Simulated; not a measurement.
# SnO2 monolayer (1T): phonon inputs changed

Wanted: the effect of changed and faulty phonon settings on SnO2 monolayer (1T).

Program: an electronic-structure code. Level of theory: DFT LDA, scalar-relativistic, plane waves, PAW. Results are calculated unless marked as measured.

### Step 1. Starting point

The cell holds 3 atoms: 1 Sn and 2 O. Its edges and angles: a = 3.171 Å, b = 3.171 Å, c = 28.308 Å, α = 90.0°, β = 90.0°, γ = 120.0°. Vacuum lies along c.

### Step 2. Linear response at the zone centre

The cell comes from relaxations at this level that are not shown. The zone centre comes first: it holds the modes that light can see, as far as symmetry allows. The response to a homogeneous field gives the Born charges and the dielectric tensor, and its change with displacement the Raman tensors.

Contents of input.yaml:

```yaml
crystal:
  lattice:
    - [3.1705319259, 0.0, 0.0]
    - [-1.585265963, 2.7457611913, 0.0]
    - [0.0, 0.0, 28.308]
  atoms:
    - { symbol: Sn, position: [0.0, 0.0, 0.3532570298] }
    - { symbol: O, position: [0.3333333333, 0.6666666667, 0.3882431038] }
    - { symbol: O, position: [0.6666666667, 0.3333333333, 0.3182709558] }
  periodic: [true, true, false]
kpoints:
  mp_grid: { grid: [12, 12, 1] }
hamiltonian:
  xc: lda
scf:
  occupations: { method: fixed }
output:
  eigenvalues: true
phonons:
  method: dfpt
  dielectric: true
  raman: true
```

On the command line:

```bash
> dft run input.yaml --threads 8 --pin off --max-ram 14336MiB --backend cpu --events-out ev --progress --plain --runs-dir out
```

Numbers of over 12 decimals in the logs are rounded to 6 here.

The program printed:

```text
Warning: phonons.dielectric: true without phonons.rigid_motions: the static dielectric tensor ε⁰ will be withheld (ε∞, Z* and the rows of modes are given); for a crystal or a slab, whose only rigid motions are the translations, set phonons.rigid_motions: translations
Warning: crystal.symmetry: narrowed to the stabiliser of the run's FFT grids — unitary ops 12 → 6. A phonons.method: dfpt run fills in the rows of the dynamical matrix that it does not solve by its symmetry operations, which is exact only for operations that map its FFT grids onto themselves: filled in by any other, the frequencies could depend on the order in which like atoms are typed, or, by more than the grids' own error, on where the crystal sits among the grids' points. Excluded: 6 operations. The run can therefore solve more perturbations, solve them on more k-points, or both, and cost more. [rest of the remark cut]
Engine: dft, aarch64-unknown-linux-gnu
Pseudopotentials: kind: paw
Pseudopotential: Sn, paw, valence charge 14, recommended cutoff 420 eV (normal), Sn.paw
Pseudopotential: O, paw, valence charge 6, recommended cutoff 420 eV (normal), O.paw
Functional definition: SPW92
  exchange = slater_x
  correlation = pw_c
Crystal: 3 atoms, lattice volume = 246.436 Å³
Basis set: ecut = 420 eV, 4811 PW (Γ), exchange–correlation on 48×48×384 points (8 copies of the dense FFT grid, shifted against one another)
Bands: 17, of which v1, the nominal top of the filled ones, is band 13 counted from 1 (12 counted from 0)
Symmetry: 12 space group operations
k-points: 43 of 144 (irreducible under 2 space group operations, time reversal used)
Non-local potential: Sn, projectors of the file, l = 0: 2, l = 1: 2, l = 2: 2, l = 3: 2
Non-local potential: O, projectors of the file, l = 0: 2, l = 1: 2, l = 2: 1
PAW form: soft (Blöchl's): semilocal exchange-correlation on the pseudo side does not see the compensation charge
PAW frozen core: Sn, regenerated for the run's functional, and the local potential with it (the file was generated under x = pbe(κ = 0.804, μ = 0.219515), c = pbe(β = 0.066725))
PAW frozen core: O, regenerated for the run's functional, and the local potential with it (the file was generated under x = pbe(κ = 0.804, μ = 0.219515), c = pbe(β = 0.066725))
PAW one-centre angular grid: Sn, 590 points (default); XC on 64 Gauss nodes
PAW one-centre angular grid: O, 110 points (default); XC on 64 Gauss nodes
Initial density: superposition of atomic densities (neutral atoms: chi_scale 0, normalization atom), corrected by the library's trained network
Initial wavefunctions: pseudopotential atomic-orbital guess
Functional: x = slater, c = lda
SCF iter   1: F=—  HF=-6989.488516 eV  |F-HF|=—  |Δ(HF+E_count)|=         —  Δρ=7.05e-3  dr2=1.06e-1  ethr=1.77e-3  ⟨swp⟩=7.3  Hψ=4643  notcnv=0  defer=84
preconditioner: auto → none  [insulator: Δε(μ)=2.728 eV  Ē_g=19.339 eV  n_scr=16 (ndim 8)  ℏωp=12.1 eV  f_vac=0.821  ε∞_Penn≈1.4]
SCF iter   2: F=—  HF=-6989.465302 eV  |F-HF|=—  |Δ(HF+E_count)|=   2.32e-2  Δρ=4.04e-3  dr2=2.51e-2  ethr=4.07e-4  ⟨swp⟩=3.6  Hψ=1992  notcnv=0  defer=86
SCF iter   3: F=—  HF=-6989.457564 eV  |F-HF|=—  |Δ(HF+E_count)|=   7.74e-3  Δρ=9.13e-4  dr2=9.25e-4  ethr=9.66e-5  ⟨swp⟩=3.7  Hψ=1584  notcnv=0  defer=86
SCF iter   4: F=—  HF=-6989.457433 eV  |F-HF|=—  |Δ(HF+E_count)|=   1.31e-4  Δρ=1.55e-4  dr2=3.52e-5  ethr=3.56e-6  ⟨swp⟩=3.3  Hψ=1685  notcnv=0  defer=86
SCF iter   5: F=—  HF=-6989.457451 eV  |F-HF|=—  |Δ(HF+E_count)|=   1.85e-5  Δρ=7.64e-5  dr2=1.05e-5  ethr=1.36e-7  ⟨swp⟩=3.3  Hψ=1861  notcnv=0  defer=86
SCF iter   6: F=—  HF=-6989.457445 eV  |F-HF|=—  |Δ(HF+E_count)|=   6.31e-6  Δρ=1.68e-5  dr2=5.59e-7  ethr=4.04e-8  ⟨swp⟩=2.8  Hψ=1523  notcnv=0  defer=86
SCF iter   7: F=—  HF=-6989.457447 eV  |F-HF|=—  |Δ(HF+E_count)|=   1.92e-6  Δρ=5.85e-6  dr2=1.18e-7  ethr=2.15e-9  ⟨swp⟩=3.7  Hψ=1889  notcnv=0  defer=86
SCF iter   8: F=—  HF=-6989.457447 eV  |F-HF|=—  |Δ(HF+E_count)|=   3.29e-8  Δρ=1.65e-6  dr2=9.24e-9  ethr=4.55e-10  ⟨swp⟩=3.0  Hψ=1546  notcnv=0  defer=86
SCF iter   9: F=—  HF=-6989.457447 eV  |F-HF|=—  |Δ(HF+E_count)|=   2.91e-9  Δρ=3.23e-7  dr2=3.66e-10  ethr=3.56e-11  ⟨swp⟩=3.4  Hψ=1684  notcnv=0  defer=86
SCF iter  10: F=-6989.457447 eV  HF=-6989.457447 eV  |F-HF|=2.00e-11  |Δ(HF+E_count)|=  2.15e-10  Δρ=4.79e-8  dr2=1.12e-11  ethr=1.00e-12  ⟨swp⟩=29.7  Hψ=9479  notcnv=0
SCF 1 converged in 10 iterations: F = -6989.457447 eV  dr2 = 1.12e-11
  greatest PAW one-centre occupation: 0.997 electrons in one spin orbital (limit 2), on the Sn atom at site 0 (counted from 0), in its partial waves of l = 2
DFPT response loops at Γ: preconditioner auto → none (the input reference at scf.mixing.eps_inf says where Resta's filter doesn't serve); β = 0.50; Broyden in place of MSR1
── the response to a field inside a basis, on 16×16×2 k-points: an SCF that follows is theirs, and a resumed run solves both again ──
Bands: 14, of which v1, the nominal top of the filled ones, is band 13 counted from 1 (12 counted from 0)
k-points: 136 of 512 (irreducible under 2 space group operations, time reversal used)
Initial density: handed on by an earlier stage of this run
Initial wavefunctions: pseudopotential atomic-orbital guess (no wavefunctions were taken with the density)
Eigensolver: Dense (136 Hₖ)
SCF iter   1: F=—  HF=-6989.462779 eV  |F-HF|=—  |Δ(HF+E_count)|=         —  Δρ=2.63e-4  dr2=3.01e-5  ethr=1.00e-1
preconditioner: auto → none  [insulator: Δε(μ)=2.929 eV  Ē_g=16.495 eV  n_scr=16 (ndim 8)  ℏωp=12.1 eV  f_vac=0.821  ε∞_Penn≈1.5]
SCF iter   2: F=—  HF=-6989.462772 eV  |F-HF|=—  |Δ(HF+E_count)|=   6.91e-6  Δρ=1.13e-4  dr2=9.86e-6  ethr=1.16e-7
SCF iter   3: F=—  HF=-6989.462771 eV  |F-HF|=—  |Δ(HF+E_count)|=   8.04e-7  Δρ=5.72e-5  dr2=2.22e-6  ethr=3.79e-8
SCF iter   4: F=—  HF=-6989.462771 eV  |F-HF|=—  |Δ(HF+E_count)|=   5.04e-7  Δρ=5.48e-6  dr2=2.39e-8  ethr=8.53e-9
SCF iter   5: F=—  HF=-6989.462771 eV  |F-HF|=—  |Δ(HF+E_count)|=   1.59e-9  Δρ=1.55e-6  dr2=1.75e-9  ethr=9.21e-11
SCF iter   6: F=-6989.462771 eV  HF=-6989.462771 eV  |F-HF|=7.46e-11  |Δ(HF+E_count)|=  2.73e-10  Δρ=7.07e-8  dr2=9.34e-12  ethr=6.73e-12
SCF 1 converged in 6 iterations: F = -6989.462771 eV  dr2 = 9.34e-12
  greatest PAW one-centre occupation: 0.998 electrons in one spin orbital (limit 2), on the Sn atom at site 0 (counted from 0), in its partial waves of l = 2
DFPT response loops at Γ: mixed as the last ones told, above
DFPT response loops at Γ: mixed as the last ones told, above
DFPT response loops at Γ: mixed as the last ones told, above
SCF converged after 10 iterations
Free energy (F): -6989.457447 eV
Harris-Foulkes:  -6989.457447 eV  (|F-HF|=2.00e-11)
Internal energy: -6989.457447 eV  (E = F + TS)
E sigma→0 (E₀):  -6989.457447 eV
Fermi energy:    -8.659857 eV
--- Per-component energies (eV) ---
  E_band       = -511.740329
  E_kinetic    = 539.363911
  E_local      = -44409.346049  (includes V_loc(G=0)·N_el)
  E_nonlocal   = 74.911131
  E_hartree    = 22005.214418
  E_xc         = -521.115615
  E_vxc        = -282.239325  (∫ρ·V_xc dr)
  E_paw        = -4299.540380  (= ΣΔE_a)
  E_vpaw       = -444.863351  (= ΣTr[D̂ρ^β])
  E_aug_tail   = 0.004929  (compensation charges beyond the density's cutoff)
  E_ewald      = 19620.431466
  E_core_change = 0.618741  (= ΣΔE_core)
  E_smearing   = -0.000000  (= −TS)
  E_closure    = -0.000000  (closes the sum)
  Σ components = -6989.457447   (vs F -6989.457447, Δ=0.00e0)
--- Band table (eV; the first three rows and the last of 43) ---
  k-point 0: bands = [... 9 lower, -9.9156, -9.3724, -9.3724, -9.3537, -5.7909, -2.7746, -0.2214, -0.2018]
  k-point 1: bands = [... 9 lower, -10.1097, -9.6784, -9.2873, -9.0795, -5.4236, -2.5202, -0.0988, -0.0791]
  k-point 2: bands = [... 9 lower, -10.5136, -9.8980, -9.1719, -8.9442, -4.5939, -1.9345, 0.1520, 0.3506]
  k-point 42: bands = [... 9 lower, -11.9036, -10.6809, -9.1274, -8.6599, -2.3468, 0.5017, 0.8770, 3.0078]
--- Phonons (Γ-DFPT): 6 representative perturbations + reference, on 43 of 144 k-points (Σ response iterations 27) ---
  ASR residual: 1.743e-4 → 0.000e0 eV/Å²; symmetrization residual: 2.025e-5 eV/Å²
  The last average, over the group as it would stand without the narrowing to the FFT grids, took up to 4.292e-6 eV/Å² of the zone centre's force constants
  ASR residual per site (eV/Å²): 1.74e-4 3.78e-5 2.89e-5
  Γ frequencies (cm⁻¹): 0.00 0.00 0.00 414.05 414.05 460.13 460.13 498.05 548.71
  ε∞ (high-frequency dielectric tensor):
        1.559070     0.000000     0.000000
        0.000000     1.559070    -0.000000
        0.000000    -0.000000     1.104306
  α∞ (the layer's polarisability for a field applied outside it; Å, Gaussian; ε∞ is over the cell's 28.308 Å):
        1.259406     0.000000     0.000000
        0.000000     1.259406    -0.000000
        0.000000    -0.000000     0.234967
  ε⁰ (static dielectric tensor): not given — the deck does not say what the cell's rigid motions are, and on a molecule in a box or a wire the rigid rotations would enter the sum over the modes at Γ. For a crystal or a slab, whose only rigid motions are the translations, set phonons.rigid_motions: translations.
  Born effective charges Z* (e; rows j = field, columns β = displacement):
    site 0:
         4.49173    0.00000   -0.00000
         0.00000    4.49173   -0.00000
         0.00000   -0.00000    0.75230
    site 1:
        -2.24587   -0.00000   -0.00000
        -0.00000   -2.24587    0.00000
        -0.00000    0.00000   -0.37615
    site 2:
        -2.24587   -0.00000    0.00000
        -0.00000   -2.24587    0.00000
        -0.00000    0.00000   -0.37615
  Z* charge neutrality: 2.546e-5 e pre-enforcement
  k-mesh period / interband length: 38.0 Å / 1.65 Å = 23.12 at k = (0.0000, 0.0000, 0.0000), direct gap 3.563 eV — 14 or more, which is no proof of convergence; an axis of the mesh has one division: compare the results on two meshes, or along an axis of vacuum in a longer cell
  Raman tensors (in the event stream and the table raman_tensors.tsv): an entry may err by 9.9e-3 Å², one of the second-order susceptibility by 2.2e-21 pm/V (basis, points and sum rule); their sum over the sites missed zero by 8.882e-16 Å² ahead of its enforcement
  optical modes at Γ without the LO–TO term, one row a degenerate level:
      ω (cm⁻¹)  modes    IR ((D/Å)²/amu)  static Raman (Å⁴/amu)  depolarisation
        414.05      2            36.9357                 0.0000               —
        460.13      2             0.0000                 4.0208           0.750
        498.05      1             0.0000                78.8648           0.094
        548.71      1             0.5181                 0.0000               —
```

Elapsed: 3.2 min, on 8 threads of Arm Neoverse V2, shared host; peak memory 3 GiB; 24 min of CPU time.

Numbers from this step:

```
gap on the k-mesh                                       : 2.869 eV
sum-rule residual before enforcement                    : 1.74e-4 eV/Å²
miss of the charge sum rule                             : 2.55e-5 e
point group                                             : -3m
area per atom                                           : 2.902 Å²
highest optical mode at the zone centre (no LO-TO term) : 548.7 cm⁻¹
lowest optical zone-centre mode                         : 414.1 cm⁻¹
largest Born charge (third of the trace)                : 3.245 e
```

Without the LO-TO term. Patterns of degenerate modes are one choice out of their space. Modes at Γ, with each element's share of the kinetic energy:

| mode | frequency (cm⁻¹) | symmetry | Sn % | O % |
| --- | --- | --- | --- | --- |
| 1 | 0.0 | acoustic | 79 | 21 |
| 2 | 0.0 | acoustic | 79 | 21 |
| 3 | 0.0 | acoustic | 79 | 21 |
| 4 | 414.1 | Eu | 21 | 79 |
| 5 | 414.1 | Eu | 21 | 79 |
| 6 | 460.1 | Eg | 0 | 100 |
| 7 | 460.1 | Eg | 0 | 100 |
| 8 | 498.1 | A1g | 0 | 100 |
| 9 | 548.7 | A2u | 21 | 79 |

Displacements in mode 5 (414.1 cm⁻¹), the largest set to 1:
```
Sn1 -0.27  0.00  0.00
O2   1.00  0.00  0.00
O3   1.00  0.00  0.00
```

Displacements in mode 9 (548.7 cm⁻¹), the largest set to 1:
```
Sn1  0.00  0.00 -0.27
O2   0.00  0.00  1.00
O3   0.00  0.00  1.00
```

Before it was imposed, the acoustic sum rule was missed by 1.7e-4 eV/Å² and the charge sum rule by 2.5e-5 e. Small misses are needed for a sound result but don't prove that mesh and cutoff are converged. The lowest optical mode is real, 414 cm⁻¹.

### Step 3. Phonons on a q mesh

Stability and thermal properties need the whole zone. Linear response on a 6×6×1 q mesh gives force constants as far as a supercell of that size would, and the tensors from the zone-centre run are typed in so that the long-range dipole term is interpolated apart.

input.yaml, the sections that differ from step 2:

```yaml
phonons:
  method: dfpt
  qmesh: [6, 6, 1]
  temperatures: { t_max: 1000, t_step: 50 }
  qpath:
    path:
      - [0.0, 0.0, 0.0]
      - [0.5, 0.0, 0.0]
      - [0.33333333, 0.33333333, 0.0]
      - [0.0, 0.0, 0.0]
    npoints: 10
  isolated: true
  non_analytic_term:
    high_frequency_dielectric_tensor: [[1.5591, 0.0, 0.0], [0.0, 1.5591, 0.0], [0.0, 0.0, 1.1043]]
    born_effective_charges:
      - { species: Sn, tensor: [[4.4917, 0.0, 0.0], [0.0, 4.4917, 0.0], [0.0, 0.0, 0.7523]] }
      - { species: O, tensor: [[-2.2459, 0.0, 0.0], [0.0, -2.2459, 0.0], [0.0, 0.0, -0.3762]] }
      - { species: O, tensor: [[-2.2459, 0.0, 0.0], [0.0, -2.2459, 0.0], [0.0, 0.0, -0.3762]] }
    source: "zone-centre run at this cell"
# crystal, kpoints, hamiltonian, scf, output: as in step 2
```

The program printed:

```text
Warning: phonons: the dynamical matrix that this run interpolates holds no multipole term above the dipole-dipole one, and a site of this crystal is no centre of inversion, so its interpolated transverse optical and acoustic branches and sound speeds can stay off near Gamma, and the density of states and the thermodynamics with them. What a run solves at a wave vector of phonons.qpoints, Gamma apart, where the deck admits one, is free of this, and under fd what a larger phonons.supercell samples
[...]
Crystal: 3 atoms, lattice volume = 246.436 Å³
Basis set: ecut = 420 eV, 4811 PW (Γ), exchange–correlation on 48×48×384 points (8 copies of the dense FFT grid, shifted against one another)
Bands: 17, of which v1, the nominal top of the filled ones, is band 13 counted from 1 (12 counted from 0)
Symmetry: 12 space group operations
k-points: 19 of 144 (irreducible under 6 space group operations, time reversal used)
[...]
SCF iter   1: F=—  HF=-6989.488457 eV  |F-HF|=—  |Δ(HF+E_count)|=         —  Δρ=7.04e-3  dr2=1.05e-1  ethr=1.77e-3  ⟨swp⟩=7.3  Hψ=2016  notcnv=0  defer=37
[...]
SCF iter  10: F=-6989.457447 eV  HF=-6989.457447 eV  |F-HF|=1.36e-11  |Δ(HF+E_count)|=  1.40e-10  Δρ=3.19e-8  dr2=4.40e-12  ethr=1.00e-12  ⟨swp⟩=25.1  Hψ=4246  notcnv=0
SCF 1 converged in 10 iterations: F = -6989.457447 eV  dr2 = 4.40e-12
[...]
NSCF: frozen V_eff on 19 k-points
[...]
DFPT response loops at q = (0, 0, 0) (fractional): preconditioner auto → none (the input reference at scf.mixing.eps_inf says where Resta's filter doesn't serve); β = 0.50; Broyden in place of MSR1
[...]
SCF converged after 10 iterations
Free energy (F): -6989.457447 eV
[...]
Internal energy: -6989.457447 eV  (E = F + TS)
E sigma→0 (E₀):  -6989.457447 eV
Fermi energy:    -8.659854 eV
[...]
--- Band table (eV; the first three rows and the last of 19) ---
  k-point 0: bands = [... 9 lower, -9.9156, -9.3724, -9.3724, -9.3537, -5.7909, -2.7746, -0.2214, -0.2018]
  k-point 1: bands = [... 9 lower, -10.1097, -9.6784, -9.2873, -9.0795, -5.4236, -2.5202, -0.0988, -0.0791]
  k-point 2: bands = [... 9 lower, -10.5136, -9.8980, -9.1719, -8.9442, -4.5939, -1.9345, 0.1520, 0.3506]
  k-point 18: bands = [... 9 lower, -12.3536, -11.3941, -8.8104, -8.8104, -1.9963, 1.2998, 1.9740, 1.9740]
--- Phonons (Γ-DFPT): 6 representative perturbations + reference (Σ response iterations 27) ---
  ASR residual: 1.299e-4 → 0.000e0 eV/Å²; symmetrization residual: 9.964e-6 eV/Å²
[...]
ASR residual per site (eV/Å²): 1.30e-4 1.35e-5 6.38e-6
  Γ frequencies (cm⁻¹): 0.00 0.00 0.00 414.05 414.05 460.13 460.13 498.05 548.71
--- Phonons (arbitrary-q DFPT): 7 irreducible q on the 6×6×1 mesh ---
  q = [0.0000, 0.0000, 0.0000] (star 1, of the zone-centre solve; hermiticity 7.14e-7, symmetrization 5.90e-11, taken by the last average 1.58e-7): -0.00 -0.00 -0.00 414.05 414.05 460.13 460.13 498.05 548.71
  q = [0.0000, 0.1667, 0.0000] (star 6, 9 solved perturbations on 78 of 144 k-point pairs; hermiticity 2.98e-7, symmetrization 4.57e-11, taken by the last average 1.21e-7): 27.95 81.55 136.63 399.43 444.84 480.66 489.45 530.74 594.18
[...]
q = [0.1667, 0.1667, 0.0000] (star 6, 6 solved perturbations in 666 linear systems a pass and spin channel, the states on 144 of 144 k-point pairs; hermiticity 4.00e-7, symmetrization 1.28e-11, taken by the last average 1.28e-7): 62.98 147.08 207.78 403.33 425.58 455.82 499.25 548.05 592.37
[...]
sum rule: each row above includes the acoustic sum rule's correction from the zone centre's row sums; it moved no ω² by more than (0.55 cm⁻¹)²
  mesh force constants: q→R imaginary residual 1.22e-18; ASR residual 1.299e-4 → 0.000e0 eV/Å²; symmetrization residual 3.553e-14 eV/Å²
  interpolated dispersion: 31 rows × 9 modes
  density of states and harmonic sums: on the 24×24×1 q-mesh, interpolated from the force constants of a 6×6×1 supercell (with the dipole–dipole term of supplied tensors)
  largest difference from the sums on the solved wave vectors: F 2.52e-2 eV, S 3.20e-5 and C_V 6.69e-6 eV/K
  zero-point energy: 0.208433 eV/cell   skipped modes (ω ≤ 0): 3   left out of the sums: 5.79e-4 of the cell's modes: C_V's classical limit lies that fraction below 3 k_B per atom; for a crystal, a wire or a layer, F and S can be off by more, and a phonons.interpolated_qmesh denser along its periods is the remedy for the sampling
```

The job ended after 4.5 min (8 threads; peak memory 1.7 GiB).

This step gave:

| Quantity | Value |
| --- | --- |
| sum-rule residual before enforcement | 1.30e-4 eV/Å² |
| lowest frequency on the path | 0 cm⁻¹ |
| highest frequency on the path or at a solved wavevector | 599.8 cm⁻¹ |
| mean frequency | 373.4 cm⁻¹ |
| lowest mode on the q mesh (acoustic modes at Γ apart) | 27.95 cm⁻¹ |
| zero-point energy per atom | 69.48 meV |
| heat capacity at 300 K | 18.66 J/(mol atoms K) |
| vibrational entropy at 300 K | 18.86 J/(mol atoms K) |
| edges of the widest gap between branches, on path and mesh | 277.3, 374.5 cm⁻¹ |

Frequencies (cm⁻¹) solved at each irreducible wavevector; negative means imaginary. Frequencies by wavevector, by row:

| q in reciprocal lattice units | star | mode 1 | mode 2 | mode 3 | mode 4 | mode 5 | mode 6 | mode 7 | mode 8 | mode 9 |
| --- | --- | --- | --- | --- | --- | --- | --- | --- | --- | --- |
| 0 0 0 | 1 | 0 | 0 | 0 | 414.1 | 414.1 | 460.1 | 460.1 | 498.1 | 548.7 |
| 0 0.1667 0 | 6 | 27.9 | 81.5 | 136.6 | 399.4 | 444.8 | 480.7 | 489.4 | 530.7 | 594.2 |
| 0 0.3333 0 | 6 | 76.4 | 142.8 | 240.4 | 381.9 | 419.6 | 470.6 | 506.3 | 534.1 | 594.8 |
| 0 -0.5 0 | 3 | 96.8 | 166.2 | 277.3 | 374.5 | 419.9 | 452.9 | 516 | 539.9 | 586.2 |
| 0.1667 0.1667 0 | 6 | 63 | 147.1 | 207.8 | 403.3 | 425.6 | 455.8 | 499.2 | 548 | 592.4 |
| 0.1667 0.3333 0 | 12 | 91.8 | 195.6 | 259.8 | 401.8 | 408.2 | 443.1 | 524.5 | 546.3 | 581.6 |
| 0.3333 0.3333 0 | 2 | 95.3 | 247.1 | 247.1 | 406.6 | 406.6 | 435.4 | 544.5 | 544.5 | 570.8 |

Symmetry leaves 7 wavevectors to solve. The lowest mode among them, the acoustic zeros apart, lies at q = (0, 0.167, 0) and is real, 27.9 cm⁻¹.

(Part 1 of 2 ends here.)

[Logs are printed without paths, hosts, clocks, repeated set-up lines and the standing remarks that a program may print on its own settings, such as how far it seeks lower states.]

[Hosts, paths, dates, database ids (printed as entryN), source tags and the programs' standing remarks are cut or masked in the printed files.]
